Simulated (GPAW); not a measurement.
# Quasiparticle gap of LiBr (honeycomb monolayer) in GPAW

How does a plane-wave GW calculation on LiBr (honeycomb monolayer) run from the first input to the gap?

Main program and level: GPAW 26.7.0; LDA and many-body steps on it, plane waves.

Most raw output is cut from this account.

## 1. The starting structure

The cell holds 2 atoms: 1 Li and 1 Br. Cell: a = 3.751 Å, b = 3.751 Å, c = 11.400 Å, α = 90.0°, β = 90.0°, γ = 120.0°. Vacuum lies along c.

The start is a generated structure, not a measured one.

## 2. Relaxation

This step: GPAW 26.7.0; DFT, LDA, plane waves, PAW.

Gaps follow bond lengths, so the structure is brought to rest first.

run.py reads:

```python
import json
import numpy as np
from gpaw.mpi import world
from ase import Atoms
from ase.constraints import FixSymmetry
from ase.filters import FrechetCellFilter
from ase.optimize import BFGS
from gpaw import GPAW, PW, FermiDirac

atoms = Atoms(['Li', 'Br'],
    cell=[[3.7512126270, 0.0000000000, 0.0000000000],
      [-1.8756063135, 3.2486454300, 0.0000000000],
      [0.0000000000, 0.0000000000, 11.4000000000]],
    scaled_positions=[[0.3333333333, 0.6666666667, 0.4824561404],
      [0.6666666667, 0.3333333333, 0.5175438596]],
    pbc=(True, True, False))
atoms.set_constraint(FixSymmetry(atoms))
atoms.calc = GPAW(mode=PW(700),
    xc='LDA',
    kpts={'size': (9, 9, 1), 'gamma': True},
    occupations=FermiDirac(0.02),
    convergence={'density': 1e-5},
    txt='relax.txt')
steps = []
opt = BFGS(FrechetCellFilter(atoms, mask=[1, 1, 0, 0, 0, 1]), logfile='bfgs.log')
opt.attach(lambda: steps.append([atoms.get_potential_energy(), atoms.cell[:], atoms.positions.copy(), atoms.get_forces()]))
converged = opt.run(fmax=0.03, steps=50)
res = {'converged': bool(converged), 'steps': steps, 'cell': atoms.cell[:], 'frac': atoms.get_scaled_positions()}

if world.rank == 0:
    with open('result.json', 'w') as f:
        json.dump(res, f, default=lambda x: x.tolist())
```

Run with:

```bash
mpirun -n 4 gpaw python run.py
```

It took 40 s on 4 MPI ranks of Arm Neoverse V1, shared host; peak memory 1.1 GiB; 2.7 min of CPU time.

The steps of the relaxation:

| step | energy less that of the first step (eV) | largest force (eV/Å) |
| --- | --- | --- |
| 1 | 0.0000 | 0.2893 |
| 2 | -0.0637 | 0.2165 |
| 3 | -0.2312 | 0.0856 |
| 4 | -0.2396 | 0.1390 |
| 5 | -0.2409 | 0.1530 |
| 6 | -0.2423 | 0.1589 |
| 7 | -0.2462 | 0.1574 |
| 8 | -0.2521 | 0.1341 |
| 9 | -0.2601 | 0.0876 |
| 10 | -0.2682 | 0.0372 |
| 11 | -0.2718 | 0.0099 |

The atoms that moved most (Å):

| atom | dx | dy | dz | length |
| --- | --- | --- | --- | --- |
| Li1 | 0.000 | 0.000 | 0.183 | 0.183 |
| Br2 | 0.000 | 0.000 | -0.183 | 0.183 |

The relaxed structure:

```xyz
2
Lattice="4.1555 0.0000 0.0000 -2.0778 3.5988 0.0000 0.0000 0.0000 11.4000" Properties=species:S:1:pos:R:3
Li    0.0000    2.3992    5.6829
Br    2.0778    1.1996    5.7172
```

## 3. Ground state

The ground-state density comes first.

run.py reads:

```python
import json
import numpy as np
from gpaw.mpi import world
from ase import Atoms
from gpaw import GPAW, PW, FermiDirac

atoms = Atoms(['Li', 'Br'],
    cell=[[4.1555324262, 0.0000000000, 0.0000000000],
      [-2.0777662131, 3.5987966473, 0.0000000000],
      [0.0000000000, 0.0000000000, 11.4000000000]],
    scaled_positions=[[0.3333333333, 0.6666666667, 0.4984998720],
      [0.6666666667, 0.3333333333, 0.5015045536]],
    pbc=(True, True, False))
calc = GPAW(mode=PW(600),
    xc='LDA',
    kpts={'size': (9, 9, 1), 'gamma': True},
    occupations=FermiDirac(0.001),
    nbands=-7,
    convergence={'density': 1e-6, 'bands': -3},
    maxiter=100,
    txt='gs.txt')
atoms.calc = calc
res = {'energy': atoms.get_potential_energy()}
kpts = calc.get_ibz_k_points()
res['kpts'] = kpts
res['eigenvalues'] = [calc.get_eigenvalues(kpt=k) for k in range(len(kpts))]
res['n_electrons'] = calc.get_number_of_electrons()
calc.write('gs.gpw')

if world.rank == 0:
    with open('result.json', 'w') as f:
        json.dump(res, f, default=lambda x: x.tolist())
```

Run with:

```bash
mpirun -n 4 gpaw python run.py
```

It took 5.7 s on 4 MPI ranks; peak memory 0.73 GiB; 22 s of CPU time.

This step gave:

```yaml
total_energy: -6.904 eV
gap: 5.247 eV
k_of_the_valence_top: 0.3333, 0.3333, 0
k_of_the_conduction_bottom: 0, 0, 0
least_direct_gap: 5.397 eV
```

The gap is indirect, with the least direct gap 0.15 eV higher.

## 4. Empty states on the mesh, 9×9×1 mesh, 397 bands

The sums over transitions need many empty states on a uniform mesh; this step solves for them.

run.py reads:

```python
import json
import numpy as np
from gpaw.mpi import world
from gpaw import GPAW

calc = GPAW('gs.gpw').fixed_density(kpts={'size': (9, 9, 1), 'gamma': True},
    nbands=463,
    convergence={'bands': 397},
    txt='nscf.txt')
calc.write('full.gpw', mode='all')
res = {}
kpts = calc.get_ibz_k_points()
res['kpts'] = kpts
res['eigenvalues'] = [calc.get_eigenvalues(kpt=k) for k in range(len(kpts))]
res['n_electrons'] = calc.get_number_of_electrons()

if world.rank == 0:
    with open('result.json', 'w') as f:
        json.dump(res, f, default=lambda x: x.tolist())
```

Run with:

```bash
mpirun -n 4 gpaw python run.py
```

Run time: 8 min. Hardware: 4 MPI ranks; peak memory 1.9 GiB; 32 min of CPU time.

This step gave:

```yaml
gap: 5.247 eV
k_of_the_valence_top: 0.3333, 0.3333, 0
k_of_the_conduction_bottom: 0, 0, 0
least_direct_gap: 5.397 eV
k_points_computed: 12
lowest_point_of_the_top_converged_band_above_the_valence_top: 102.9781 eV
```

On this mesh the gap is 5.247 eV.

## 5. Screening and self-energy, 9×9×1 mesh, 179 bands, screening to 60 eV

G0W0 replaces the xc potential by the self-energy, built once from these orbitals. Only a window of levels is corrected, while the sums run over the empty bands that the input names.

This step: G0W0 on LDA, plane waves, PAW.

run.py reads:

```python
import json
import numpy as np
from gpaw.mpi import world
from gpaw.response.g0w0 import G0W0

gw = G0W0('full.gpw',
    filename='gw',
    kpts=[0, 6],
    bands=(2, 6),
    ecut=60,
    nbands=179,
    truncation='2D',
    integrate_gamma='sphere',
    q0_correction=True,
    frequencies={'type': 'nonlinear', 'domega0': 0.15, 'omega2': 15.0},
    eta=0.1,
    nblocksmax=True)
gw.calculate()
res = {mode: {k: v for k, v in r.items() if k != 'sigma_eskwn'}
       for mode, r in gw.all_results.items()}

if world.rank == 0:
    with open('result.json', 'w') as f:
        json.dump(res, f, default=lambda x: x.tolist())
```

Run with:

```bash
mpirun -n 4 gpaw python run.py
```

Elapsed: 3.3 min, on 4 MPI ranks; peak memory 2 GiB; 13 min of CPU time.

This step gave:

```yaml
g0w0_gap_on_the_points_computed: 8.889 eV
least_direct_g0w0_gap_on_the_computed_points: 8.889 eV
z_at_the_valence_top: 0.8435
z_at_the_conduction_bottom: 0.9023
starting_gap_on_the_mesh: 5.247 eV
k_of_the_valence_top: 0, 0, 0
k_of_the_conduction_bottom: 0, 0, 0
```

The gap on the mesh goes from 5.25 eV to 8.89 eV, a correction of +3.64 eV.

Limits: finite bands, cutoff and mesh; no spin-orbit coupling. v1 is the top filled band, c1 the lowest empty one. Levels before and after the correction, in eV, zero at the valence-band top of each column:

|  | conduction bottom | valence top |
| --- | --- | --- |
| Kohn-Sham | 5.25 | 0.00 |
| G0W0 | 8.89 | 0.00 |

|  | level | energy (eV) |
| --- | --- | --- |
| Kohn-Sham | Γ v2-v1 | -0.150 |
| Kohn-Sham | Γ c1 | 5.247 |
| Kohn-Sham | Γ c2 | 7.064 |
| G0W0 | Γ v2-v1 | 0.000 |
| G0W0 | Γ c1 | 8.889 |
| G0W0 | Γ c2 | 10.385 |

## 6. Where the time went

Times are wall times on 4 MPI ranks of Arm Neoverse V1, shared host, good to a factor of about two.

| step | time | share | memory (GiB) |
| --- | --- | --- | --- |
| relaxation | 40 s | 6 % | 1.1 |
| ground state | 5.7 s | 1 % | 0.73 |
| empty states on the mesh | 8 min | 67 % | 1.9 |
| screening and self-energy | 3.3 min | 27 % | 2.0 |

## 7. What came out

* LDA gap: 5.25 eV, indirect
* G0W0 gap on the mesh: 8.89 eV
* GW settings: 9×9×1 mesh, 179 bands, screening to 60 eV, full frequency, Hilbert transform
* known limits: not at the basis limit; no spin-orbit coupling

In words: G0W0 moves the gap on the mesh from 5.25 eV to 8.89 eV (+3.64 eV), with Z of 0.84 and 0.90 at the edges. Only 2 of the mesh's irreducible points were corrected, so a valley elsewhere could overtake. The dearest step here is «empty states on the mesh». Bands and cutoff are finite, so the gap is not at the basis limit. The miss can reach some tenths of an eV and take either sign; the mesh is an error of its own. These stock PAW sets were not made for GW; the filled d or f shell of Br lies in the frozen core, which bears on start and correction. In the G0W0 run levels were corrected at 2 k points alone, so a gap called «on the mesh» is the least over those, and an edge elsewhere would be missed. The many-body steps are scalar-relativistic: spin-orbit coupling is not in them.

[Paths, hosts, dates, memory and timing lines, banners, echoed tables and standing remarks are left out of the program output.]

[Logs are printed without paths, hosts, clocks, repeated set-up lines and the standing remarks that a program may print on its own settings, such as how far it seeks lower states.]

[Runs of the session that timed out or met a known fault of the program may be left out.]

[Hosts, paths, dates, database ids (printed as entryN), source tags and the programs' standing remarks are cut or masked in the printed files.]
